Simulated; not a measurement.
# Ta2O5 (98 atoms): melt and quench, part 4 of 4

Wanted: the structure of Ta2O5 (98 atoms) in the melt and after a fast quench.

Kohn-Sham DFT, PBE, PAW (set soft_2), plane waves.

The cell: 70 O and 28 Ta. Sampling is at Γ alone, for a cell whose shortest periodic width is 11 Å. The levels lack spin–orbit coupling.

So far, density (g/cm³): step 5 (local order late in the run) 7.49; step 8 (structure statistics late in the run) 7.49; step 10 (local order after relaxation) 7.20.

### 11. Single point of the relaxed cell

One more single point at the end of the walk gives the fuller output and checks the residual forces.

The input, input.yaml:

```yaml
crystal:
  lattice:
    - [11.36557, 0.37193, -0.11341]
    - [0.37193, 11.21309, 0.06362]
    - [-0.11341, 0.06362, 11.20859]
  atoms:
    - { symbol: O, position: [0.17416, 0.96996, 0.23076] }
    - { symbol: O, position: [0.44718, 0.90451, 0.43664] }
    - { symbol: O, position: [0.03257, 0.44662, 0.25966] }
    - { symbol: O, position: [0.25123, 0.77669, 0.00766] }
    [... 88 atom lines left out ...]
    - { symbol: Ta, position: [0.87634, 0.68224, 0.03888] }
    - { symbol: Ta, position: [0.87431, 0.51035, 0.28707] }
    - { symbol: Ta, position: [0.5221, 0.52962, 0.92511] }
    - { symbol: Ta, position: [0.19623, 0.62057, 0.9715] }
    - { symbol: Ta, position: [0.80848, 0.10947, 0.00224] }
    - { symbol: Ta, position: [0.26559, 0.90853, 0.90082] }
kpoints:
  mp_grid: { grid: [1, 1, 1] }
hamiltonian:
  xc: pbe
scf:
  occupations: { method: fermi_dirac, width: 0.05 }
output:
  forces: true
  stress: true
  populations: true
  dos:
    method: { smearing: { sigma: 0.1 } }
    de: 0.1
    projected: { site_lists: { O: [O], Ta: [Ta] } }
  eigenvalues: true
  write_density: true
  write_potential: true
  volumetric_format: npy
  elf: true
```

The run is started by

```
dft run input.yaml --threads 32 --pin off --max-ram 143360MiB --backend cuda --events-out ev --progress --plain --runs-dir out
```

Numbers of over 12 decimals in the logs are rounded to 6 here.

Output:

```text
[...]
GPU FFT provider: cuFFT
GPU libraries: cuBLAS 13.8.1, cuFFT 12.4.0, cuSOLVER 12.3.2
[...]
Crystal: 98 atoms, lattice volume = 1426.712 Å³
Basis set: ecut = 420 eV, 27883 PW (Γ), exchange–correlation on 160×150×150 points (8 copies of the dense FFT grid, shifted against one another)
Bands: 490, of which v1, the nominal top of the filled ones, is band 392 counted from 1 (391 counted from 0)
Symmetry: 1 space group operations
[...]
k-points: 1
[...]
GPU buffer pool allocated for 450000 grid points (all kernels)
[...]
SCF iter   1: F=—  HF=-317918.754414 eV  |F-HF|=—  |Δ(HF+E_count)|=         —  Δρ=4.97e-3  dr2=2.86e-1  ethr=1.77e-3  ⟨swp⟩=6.0  Hψ=1812  notcnv=0  defer=35
[...]
SCF iter  11: F=-317918.733622 eV  HF=-317918.733622 eV  |F-HF|=3.02e-8  |Δ(HF+E_count)|=   1.72e-8  Δρ=1.85e-6  dr2=4.96e-8  ethr=1.28e-11  ⟨swp⟩=10.0  Hψ=3816  notcnv=0
SCF 1 converged in 11 iterations: F = -317918.733622 eV  dr2 = 4.96e-8
[...]
WARN: The input density's exchange-correlation potential varies sharply where the density is thin. Do not read a vacuum level from v_tot or v_xc, or from such a field of the output density. On a cell that repeats whose density bears no net charge and no dipole along the vacuum's axis use v_es (v_loc + v_h of the components); [...]
SCF converged after 11 iterations
Free energy (F): -317918.733622 eV
[...]
Internal energy: -317918.733622 eV  (E = F + TS)
E sigma→0 (E₀):  -317918.733622 eV
Fermi energy:    7.816450 eV
[...]
--- Forces (eV/Å), atoms counted from 1 ---
[... 98 lines of forces left out ...]
  max |Σ_I F_I| component: 9.81e-5 eV/Å
--- Stress (GPa, compression-positive) ---
        0.006464       0.018910      -0.021886
        0.018910       0.034553       0.002614
       -0.021886       0.002614       0.021220
  P = ⅓ Tr σ = 0.0207 GPa (0.207 kbar)
--- Band table (eV) ---
[... left out ...]
--- Löwdin populations: 98 sites ---
  site symbol       q [e]
[... 98 lines, one an atom, left out ...]
  spilling = 0.004819 (of n_electrons = 784.000000)
```

The job ended after 2.2 s (1 × NVIDIA GB200 with 32 threads of Arm Neoverse V2, shared host; peak memory 1.3 GiB).

That memory is the host's; the program planned up to 4.6 GiB on the GPU.

The program notes that the exchange-correlation potential is rough where the density is thin.

The run gave:

```yaml
free_energy: -317918.7336 eV
free_energy_per_atom: -3244.0687 eV/atom
scf_cycles: 11
pressure: 0.02075 GPa
r_m_s_force_component: 0.00683 eV/Å
longest_force: 0.03411 eV/Å
fermi_energy: 7.816 eV
spacing_of_highest_filled_and_lowest_empty_level: 3.235 eV
spilling_of_the_projection: 0.004819
```

Löwdin charges by element and coordination (they lack the spilled electrons, 0.039 e an atom on average):

```csv
element,coordination,atoms,mean charge (e),spread,least,most
O,all,70,-0.649,0.0347,-0.731,-0.594
O,2,51,-0.631,0.0212,-0.671,-0.594
O,3,19,-0.696,0.0137,-0.731,-0.676
Ta,all,28,1.76,0.0258,1.69,1.82
Ta,5,12,1.76,0.0247,1.72,1.82
Ta,6,13,1.76,0.0225,1.70,1.80
Ta,7,3,1.74,0.0342,1.69,1.77
```

States in the cell by windows of 1 eV, zero at the Fermi level; some projections on atomic orbitals stand beside the total:

```csv
from (eV),to (eV),total,O p,Ta d
-14,-8,0.0,0.0,0.0
-8,-7,8.0,5.4,1.9
-7,-6,67.7,45.8,17.9
-6,-5,75.1,53.3,18.5
-5,-4,74.2,57.6,13.4
-4,-3,80.4,68.9,8.6
-3,-2,90.2,83.8,4.4
-2,-1,24.5,23.4,0.7
-1,1,0.0,0.0,0.0
1,2,15.5,1.8,13.0
2,3,51.3,9.0,39.0
3,4,58.4,13.1,39.1
```

Between -26 and -14 eV lie 140 more states.

The stored curve holds about 560 of the 784 electrons; the rest, give or take the few that broadening carries across the Fermi level, lie in deeper levels below its range.

Not all projections were asked for or kept, so they needn't add up to the total.

The levels nearest the highest filled one (over half full), pooled over k-points and spins:

```csv
level less the highest filled one (eV),occupation
-0.243,2
-0.214,2
-0.208,2
-0.122,2
-0.0602,2
0,2
3.23,0
3.28,0
3.36,0
3.39,0
3.43,0
3.46,0
```

Mean Löwdin charges: O -0.65, Ta +1.76 e (they miss 0.48 % of the electrons, so they add up to more than the cell's charge). The largest share in the top eV of filled states is O p (95 % of the projected weight), and in the lowest eV of empty states Ta d (82 % of the projected weight).

A closer look about Ta84, which has 7 bonded neighbours where the commonest count for Ta is 6: 11 atoms, nearest first, numbered in the order of the input, with positions taken from that point.

```csv
atom,x,y,z,distance (Å),bonds,Löwdin charge (e)
Ta84,0.00,0.00,0.00,0.00,7,1.76
O56,1.41,0.74,-1.11,1.94,2,-0.65
O58,-0.94,-1.43,0.98,1.97,2,-0.61
O11,-0.98,-0.77,-1.57,2.01,2,-0.62
O16,-1.33,1.53,-0.55,2.10,3,-0.69
O38,-0.39,1.13,1.77,2.14,3,-0.71
O45,1.27,-1.72,-0.48,2.19,3,-0.68
O47,1.63,-0.15,1.55,2.26,3,-0.71
O44,0.51,3.14,0.25,3.20,3,-0.69
Ta81,2.52,-1.86,1.04,3.30,6,1.74
Ta76,-1.39,2.78,1.13,3.31,7,1.69
```

The column of bonds counts only the pairs O-Ta within 2.76 Å; other neighbours, such as metal atoms beside each other in a compound, aren't counted, and periodic images can show an atom twice.

### 12. Functional HSE06

HSE06 mixes in a quarter of exact exchange at short range, which counters self-interaction, at a higher cost.

This step: Kohn-Sham DFT, HSE06, PAW (set soft_2), plane waves.

input.yaml, the sections that differ from step 11:

```yaml
hamiltonian:
  xc: hse06
output:
  forces: true
  stress: true
  populations: true
  dos:
    method: { smearing: { sigma: 0.08 } }
    de: 0.1
    projected: { site_lists: { O: [O], Ta: [Ta] } }
  eigenvalues: true
# crystal, kpoints, scf: as in step 11
```

Output:

```text
[...]
Warning: output.stress: scf.exx.energy_threshold = 1e-6 eV is looser than the 1.6e-7 eV advised for a stress under a hybrid functional (1e-8 eV for each atom of the cell: 98, of which 16 are counted). Every SCF of the exchange loop can meet its threshold on dr2 while the loop round them stops early: [...]
exact exchange: scf.exx.singularity resolves to wigner_seitz, which cuts the screened interaction at the faces of the exchange supercell's Wigner-Seitz cell, so that each pair interacts once, at the shortest of its separations (the periodic images that this leaves out come, [...]
[...]
Crystal: 98 atoms, lattice volume = 1426.712 Å³
Basis set: ecut = 420 eV, 27883 PW (Γ), exchange–correlation on 160×150×150 points (8 copies of the dense FFT grid, shifted against one another)
Bands: 490, of which v1, the nominal top of the filled ones, is band 392 counted from 1 (391 counted from 0)
Symmetry: 1 space group operations
[...]
k-points: 1
[...]
SCF iter   1: F=—  HF=-317918.687953 eV  |F-HF|=—  |Δ(HF+E_count)|=         —  Δρ=6.37e-3  dr2=5.56e-1  ethr=1.77e-3  ⟨swp⟩=6.0  Hψ=2124  notcnv=0
[...]
SCF iter   2: F=—  HF=-317918.704273 eV  |F-HF|=—  |Δ(HF+E_count)|=   1.63e-2  Δρ=5.89e-3  dr2=5.31e-1  ethr=7.10e-5  ⟨swp⟩=9.0  Hψ=1673  notcnv=0  defer=2
[...]
SCF iter   5: F=-317918.606750 eV  HF=-317918.606461 eV  |F-HF|=2.89e-4  |Δ(HF+E_count)|=   2.92e-3  Δρ=3.16e-4  dr2=6.05e-4  ethr=3.10e-6  ⟨swp⟩=3.0  Hψ=976  notcnv=0
SCF 1 stopped early in 5 iterations: F = -317918.606750 eV  dr2 = 6.05e-4
[...]
Exchange kernel: α = 0.2500, screened, ω = 0.2079 Å⁻¹, Wigner–Seitz truncation, v(0) = 957.3194 eV·Å³, q-mesh 1×1×1, nearest image of the exchange supercell L = 11.21 Å, pair-density grid 60×60×60, without the augmentation charges, whose exchange is taken in its separable form (sized by the pseudopotential files, [...]
Frozen-core exchange: fock
SCF iter   1: F=—  HF=-317920.396209 eV  |F-HF|=—  |Δ(HF+E_count)|=         —  Δρ=1.37e-2  dr2=4.46e0  ethr=7.72e-7  ⟨swp⟩=8.0  Hψ=2607  notcnv=0
[...]
SCF iter   2: F=—  HF=-317919.474134 eV  |F-HF|=—  |Δ(HF+E_count)|=   9.22e-1  Δρ=1.24e-2  dr2=1.99e0  ethr=7.72e-7  ⟨swp⟩=6.0  Hψ=2372  notcnv=0
[...]
SCF iter   8: F=-317919.418747 eV  HF=-317919.418878 eV  |F-HF|=1.31e-4  |Δ(HF+E_count)|=   4.21e-4  Δρ=8.36e-5  dr2=1.61e-4  ethr=9.31e-8  ⟨swp⟩=4.0  Hψ=1173  notcnv=0
SCF 2 stopped early in 8 iterations: F = -317919.418747 eV  dr2 = 1.61e-4
  Residual-converged pass: ⟨swp⟩=5.0  Hψ=1508  notcnv=0  max |occ|·‖R‖ = 6.2e-6 eV (tolerance 6.7e-6 eV)  dr2=1.63e-4  dr2_onsite=4.75e-6  max |Δocc| = 0.0e0
[...]
hybrid outer 1: dexx = +4.275e-1 eV, tail = 5.96e-4 eV
[...]
Frozen-core exchange: fock
SCF iter   1: F=—  HF=-317919.413738 eV  |F-HF|=—  |Δ(HF+E_count)|=         —  Δρ=4.73e-5  dr2=1.67e-5  ethr=3.80e-7  ⟨swp⟩=10.0  Hψ=1274  notcnv=0
[...]
SCF iter   2: F=—  HF=-317919.413741 eV  |F-HF|=—  |Δ(HF+E_count)|=   3.24e-6  Δρ=2.18e-5  dr2=4.20e-6  ethr=1.64e-9  ⟨swp⟩=4.0  Hψ=1452  notcnv=0
[...]
SCF iter   7: F=-317919.413751 eV  HF=-317919.413751 eV  |F-HF|=1.92e-9  |Δ(HF+E_count)|=   6.58e-9  Δρ=4.47e-7  dr2=2.70e-9  ethr=7.21e-12 (applied; sched 1.84e-12)  ⟨swp⟩=5.0  Hψ=897  notcnv=0  defer=2
SCF 3 converged in 7 iterations: F = -317919.413751 eV  dr2 = 2.70e-9
[...]
hybrid outer 2: dexx = +1.188e-5 eV, tail = 5.86e-8 eV, Δε = 4.43e-3 eV (about 4.90e-5 eV left of the loop's levels), ΔF = 8.08e-3 eV/Å (tail 4.12e-4)
hybrid SCF converged: 2 outer / 15 inner (+5 warm-up), last move |dexx| = 1.19e-5 eV, tail = 5.86e-8 eV
Stability not checked: this state was not tested for a lower state beside it, because the functional holds exact exchange (a hybrid, or Hartree-Fock), whose exchange loop this test does not read (fock_operator; see scf.lower_state_search)
Free energy (F): -317919.413752 eV
Frozen-core exchange: fock
[...]
Internal energy: -317919.413752 eV  (E = F + TS)
E sigma→0 (E₀):  -317919.413752 eV
Fermi energy:    7.468163 eV
[...]
Σ components = -317919.413752   (vs F -317919.413752, Δ=0.00e0)
--- Forces (eV/Å), atoms counted from 1 ---
[... 98 lines of forces left out ...]
  max |Σ_I F_I| component: 1.06e-4 eV/Å
--- Stress (GPa, compression-positive) ---
       -5.958791       0.193033       0.135578
        0.193033      -5.794419       0.045098
        0.135578       0.045098      -5.700320
  P = ⅓ Tr σ = -5.8178 GPa (-58.178 kbar)
--- Band table (eV) ---
[... left out ...]
--- Löwdin populations: 98 sites ---
  site symbol       q [e]
[... 98 lines, one an atom, left out ...]
  spilling = 0.005321 (of n_electrons = 784.000000)
```

Elapsed: 14 s, on 1 × NVIDIA GB200 with 32 threads; peak memory 5.7 GiB; 2.6 min of CPU time.

That memory is the host's.

The program notes that the exchange threshold is loose for the stress.

Geometry and reference: those of the single point of the relaxed cell.

Forces differ from those of the single point of the relaxed cell by 204 meV/Å r.m.s.; the pressure by -5.8 GPa and the gap by +1.5 eV.

Numbers from this run:

```
free energy                                      : -317919.4138 eV
free energy per atom                             : -3244.0757 eV/atom
SCF cycles                                       : 20
pressure                                         : -5.818 GPa
r.m.s. force component                           : 0.2032 eV/Å
longest force                                    : 0.7684 eV/Å
Fermi energy                                     : 7.468 eV
gap (highest filled to lowest empty level) : 4.697 eV
spilling of the projection                       : 0.005321
```

Length of the force by element and coordination:

```csv
element,coordination,atoms,mean length of the force (eV/Å),spread,least,most
O,all,70,0.349,0.141,0.109,0.768
O,2,51,0.372,0.150,0.109,0.768
O,3,19,0.289,0.088,0.127,0.435
Ta,all,28,0.262,0.101,0.0523,0.469
Ta,5,12,0.246,0.0971,0.0523,0.419
Ta,6,13,0.266,0.0965,0.116,0.452
Ta,7,3,0.305,0.117,0.214,0.469
```

Löwdin charges by element and coordination (they lack the spilled electrons, 0.043 e an atom on average):

```csv
element,coordination,atoms,mean charge (e),spread,least,most
O,all,70,-0.711,0.0348,-0.795,-0.656
O,2,51,-0.694,0.0217,-0.735,-0.656
O,3,19,-0.758,0.0143,-0.795,-0.738
Ta,all,28,1.93,0.0282,1.85,1.99
Ta,5,12,1.93,0.0261,1.89,1.99
Ta,6,13,1.93,0.0253,1.87,1.98
Ta,7,3,1.91,0.0396,1.85,1.94
```

Density of states as counts of states in windows of 1 eV (from the Fermi level), total and some projections:

```csv
from (eV),to (eV),total,O p,Ta d
-14,-9,0.0,0.0,0.0
-9,-8,16.7,11.5,4.0
-8,-7,65.8,45.2,16.9
-7,-6,70.4,51.2,16.1
-6,-5,67.6,53.4,11.3
-5,-4,76.7,66.1,7.8
-4,-3,83.7,77.6,4.1
-3,-2,39.2,37.5,1.1
-2,2,0.0,0.0,0.0
2,3,30.4,3.3,25.5
3,4,49.9,8.4,37.7
4,5,51.6,10.6,34.5
```

The curve was stored every 0.10 eV, coarse against its broadening of 0.08 eV, so these counts are rough.

Between -26 and -14 eV lie 140 more states.

The stored curve holds about 560 of the 784 electrons; the rest, give or take the few that broadening carries across the Fermi level, lie in deeper levels below its range.

Not all projections were asked for or kept, so they needn't add up to the total.

The levels nearest the highest filled one (over half full), pooled over k-points and spins:

```csv
level less the highest filled one (eV),occupation
-0.238,2
-0.222,2
-0.206,2
-0.122,2
-0.0451,2
0,2
4.70,0
4.75,0
4.82,0
4.86,0
4.90,0
4.94,0
```

### 13. Results

```
mean temperature, second half (liquid at 2550 K)                                : 2637 K
temperature swing, second half (liquid at 2550 K)                               : 162.6 K
mean pressure, second half (liquid at 2550 K)                                   : 3.963 GPa
slope of the conserved energy against time, by least squares (liquid at 2550 K) : -0.1765 meV/atom/ps
mean temperature, second half (held at 300 K)                                   : 304.5 K
temperature swing, second half (held at 300 K)                                  : 26.84 K
slope of the conserved energy against time, by least squares (held at 300 K)    : -0.012 meV/atom/ps
energy change in the relaxation (cell and atoms relaxed)                        : -50.53 meV/atom
r.m.s. displacement (cell and atoms relaxed)                                    : 0.369 Å
largest displacement (cell and atoms relaxed)                                   : 1.051 Å
free energy per atom                                                            : -3244.0687 eV/atom
density                                                                         : 7.2 g/cm³
pressure                                                                        : 0.02075 GPa
r.m.s. force component                                                          : 0.00683 eV/Å
gap (highest filled to lowest empty level)                                : 3.235 eV
wall time of the 8 DFT runs                                                     : 25 min
```

**Reading.** Melting at 3400 K: by the end of the lags followed (0.49 ps), the least mobile element has a mean square displacement of 1.2 Å², too little over such short lags to show that the memory of the start is lost. Liquid at 2550 K: by the end of the lags followed (0.51 ps), the least mobile element has a mean square displacement of 0.79 Å², too little over such short lags to show that the memory of the start is lost. Liquid at 2550 K: counting bonds as in the table, 47 % of O atoms have 2 and 39 % of Ta atoms have 6 bonded neighbours. Quench from 2550 to 300 K: the potential energy falls by 363 meV/atom from the first block (2439 K) to the last (391 K); harmonic vibrations alone would give 265 meV/atom, and the rest comes from structural change and anharmonicity. Held at 300 K: with the cutoffs above, 69 % of O atoms have 2 and 57 % of Ta atoms have 6 bonded neighbours. Cell and atoms relaxed: the relaxation changed the energy by -50.5 meV/atom, and atoms moved by 0.37 Å r.m.s., 1.1 Å at most.

Cell and atoms relaxed: by these cutoffs 73 % of O atoms have 2 and 46 % of Ta atoms have 6 bonded neighbours. The highest filled and lowest empty levels differ by 3.23 eV (at Γ alone); a semilocal functional tends to put such gaps too low. In a disordered cell it changes from sample to sample, and tail or defect levels can set it. HSE06 at the same geometry puts the gap at 4.70 eV, a change of +1.46 eV.

What to keep in mind: The cell was cooled in DFT dynamics at 688 K/ps, far faster than any laboratory quench, so it likely holds more defects and strain than a real glass. At the set density the liquid holds a mean pressure of 4.0 GPa, so this isn't the functional's own density for the liquid at that temperature.

Calculation beside experiment:

```csv
quantity,measured,this cell,difference,method of the measurement
"nearest O–O distance, glass",2.7 Å,2.77 Å,+2.6 %,synchrotron X-ray PDF
"number of O about Ta, glass",6.5,5.68,-12.6 %,electron diffraction PDF + RMC refinement
```

The cell differs from the measured distances by up to 2.6 % and neighbour counts by up to 12.6 %. Distances of this cell are positions of the first main peak of g(r), or bond means where the peak is narrow; means over all bonds within a cutoff lie farther out for broad shells. The structures come from short DFT dynamics in a small cell, at a density set beforehand until any relaxation of the cell. Our coordination numbers hang on a cutoff, and experiments count neighbours in their own ways.

[Logs are printed without paths, hosts, clocks, repeated set-up lines and the standing remarks that a program may print on its own settings, such as how far it seeks lower states.]

[Hosts, paths, dates, database ids (printed as entryN), source tags and the programs' standing remarks are cut or masked in the printed files.]
